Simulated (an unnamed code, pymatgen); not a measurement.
## What cell gives these lines?

A single-phase powder gives the lines below with neutrons of λ = 1.1545 Å. It contains Y, Fe and Ti.

Calculated pattern (pymatgen): kinematic powder neutron diffraction, constant wavelength, bound coherent scattering lengths of natural elements, Lorentz factor 1/(sin² θ cos θ), nuclear scattering alone, no thermal factor. In this Laue class inequivalent planes fall at the same angle; a line is named by one strong member, which may differ between radiations. Listed are lines of intensity 1 or more between 2° and 50°.

| 2θ (°) | I |
| --- | --- |
| 15.527 | 4.8 |
| 16.413 | 25.4 |
| 18.209 | 22.9 |
| 26.416 | 55.4 |
| 29.819 | 100.0 |
| 30.305 | 29.9 |
| 31.258 | 14.8 |
| 31.349 | 31.2 |
| 33.175 | 8.9 |
| 36.900 | 3.3 |
| 39.493 | 1.6 |
| 40.630 | 13.1 |
| 40.702 | 10.0 |
| 42.175 | 10.3 |
| 45.269 | 41.2 |
| 47.814 | 13.2 |
| 48.468 | 13.5 |
| 49.438 | 39.5 |

Q: What are the crystal system, the lattice parameters and the possible space groups?

The lines index on hexagonal axes, where 1/d² = 4(h² + hk + k²)/(3a²) + l²/c². Least squares over the listed lines gives 4/(3a²) = 0.047968 and 1/c² = 0.006794 Å⁻².

```
2θ (°)  1/d² obs  hkl  1/d² calc
15.527   0.05476  101    0.05476
16.413   0.06115  003    0.06115
18.209   0.07514  012    0.07514
26.416   0.15667  104    0.15667
29.819   0.19867  021    0.19867
30.305   0.20504  113    0.20505
31.258   0.21782  015    0.21782
31.349   0.21905  202    0.21905
33.175   0.24458  006    0.24458
36.900   0.30058  024    0.30058
39.493   0.34257  211    0.34257
40.630   0.36173  205    0.36172
40.702   0.36296  122    0.36295
42.175   0.38849  116    0.38849
45.269   0.44449  214    0.44448
47.814   0.49286  303    0.49286
48.468   0.50562  125    0.50563
49.438   0.52478  027    0.52478
```

Cell: a = 5.2722 Å, c = 12.1322 Å; volume 292.0 Å³.

All indices obey -h+k+l=3n, so the lattice is rhombohedrally centred (R). The space group sets no further condition on zones or rows. Absences alone leave R3, R-3, R32, R3m and R-3m; intensities must choose among them.

The lines alone don't give the cell's content. In the model, 3 formula units of Y2TiFe3 fill the cell, 16.2 Å³ a site, density 6.71 g/cm³.

The structure behind the pattern is Y2TiFe3 in R-3m (no. 166):

```csv
site,atom,x,y,z
6c,Y,1/3,2/3,0.0424
9d,Fe,1/3,1/6,1/6
3a,Ti,0,0,0
```

A made-up structure: cell and coordinates come from a PBEsol relaxation of a made-up starting structure.

What the underlying runs cost (Y2TiFe3), all on 4 threads of AMD EPYC 9R45 (Zen 5), shared host:

| program | run | level | atoms | k-mesh | cutoff | wall time |
| --- | --- | --- | --- | --- | --- | --- |
| pymatgen | neutron powder pattern | – | – | – | – | 1.1 s |
| unnamed code | cell relaxation | PBEsol, spin-polarised | 6 | 6×6×6 | 420 eV | 17 s |

[Logs are printed without paths, hosts, clocks, repeated set-up lines and the standing remarks that a program may print on its own settings, such as how far it seeks lower states.]

[A formula made up here can match a known compound.]
